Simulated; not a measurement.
Two G0W0 runs on HfSSe/HfSSe (1T bilayer).

The cell holds 6 atoms: 2 Hf, 2 S and 2 Se. Its edges and angles: a = 3.675 Å, b = 3.675 Å, c = 41.100 Å, α = 90.0°, β = 90.0°, γ = 120.0°. Regions: layer 1 (HfSSe), 3 atoms (1 Hf, 1 S and 1 Se); layer 2 (HfSSe), 3 atoms (1 Hf, 1 S and 1 Se). Vacuum lies along c.

```xyz
6
Lattice="3.6754 0.0000 0.0000 -1.8377 3.1830 0.0000 0.0000 0.0000 41.1000" Properties=species:S:1:pos:R:3
Hf    0.0000    0.0000   17.7092
S     0.0000    2.1220   19.1069
Se    1.8377    1.0610   16.0775
Hf    0.0000    0.0000   23.3908
S     1.8377    1.0610   21.9931
Se    0.0000    2.1220   25.0225
```

The structure was relaxed with PBE-D3(BJ). The runs that relaxed it are not among those shown. Spin-orbit coupling is left out unless a run names it.

The first (start PBE, 6×6×1 mesh, 709 empty bands, screening to 75 eV, PAW set soft_1 files; 4 threads of Arm Neoverse V1, shared host) gave, on its mesh: starting gap 0.66 eV, G0W0 gap 1.46 eV, mean of 1 + 4πα/V (set by the cell height) 4.06, 12 min.

The second gave: starting gap 0.66 eV, G0W0 gap 1.37 eV, mean of 1 + 4πα/V (set by the cell height) 4.09, 2.5 min.

**Question.** What was changed in the input? Choose among start, files, mesh, bands and cutoff, frequency model or another key.

Changed: empty bands from 709 to 286 and screening cutoff (eV) from 75.0 to 41. The starting gap stayed, which rules out the functional and points to the GW step. Other changes could give like numbers; this is the one that was made.

Limits: not at the basis limit; coarse mesh for a sheet; no spin-orbit coupling.

[Paths, hosts, dates, memory and timing lines, banners, echoed tables and standing remarks are left out of the program output.]

[Logs are printed without paths, hosts, clocks, repeated set-up lines and the standing remarks that a program may print on its own settings, such as how far it seeks lower states.]

[Runs of the session that timed out or met a known fault of the program may be left out.]

[Cells called generated may have been cut or substituted from an entry of the Crystallography Open Database or the Materials Project.]

[Hosts, paths, dates, database ids (printed as entryN), source tags and the programs' standing remarks are cut or masked in the printed files.]
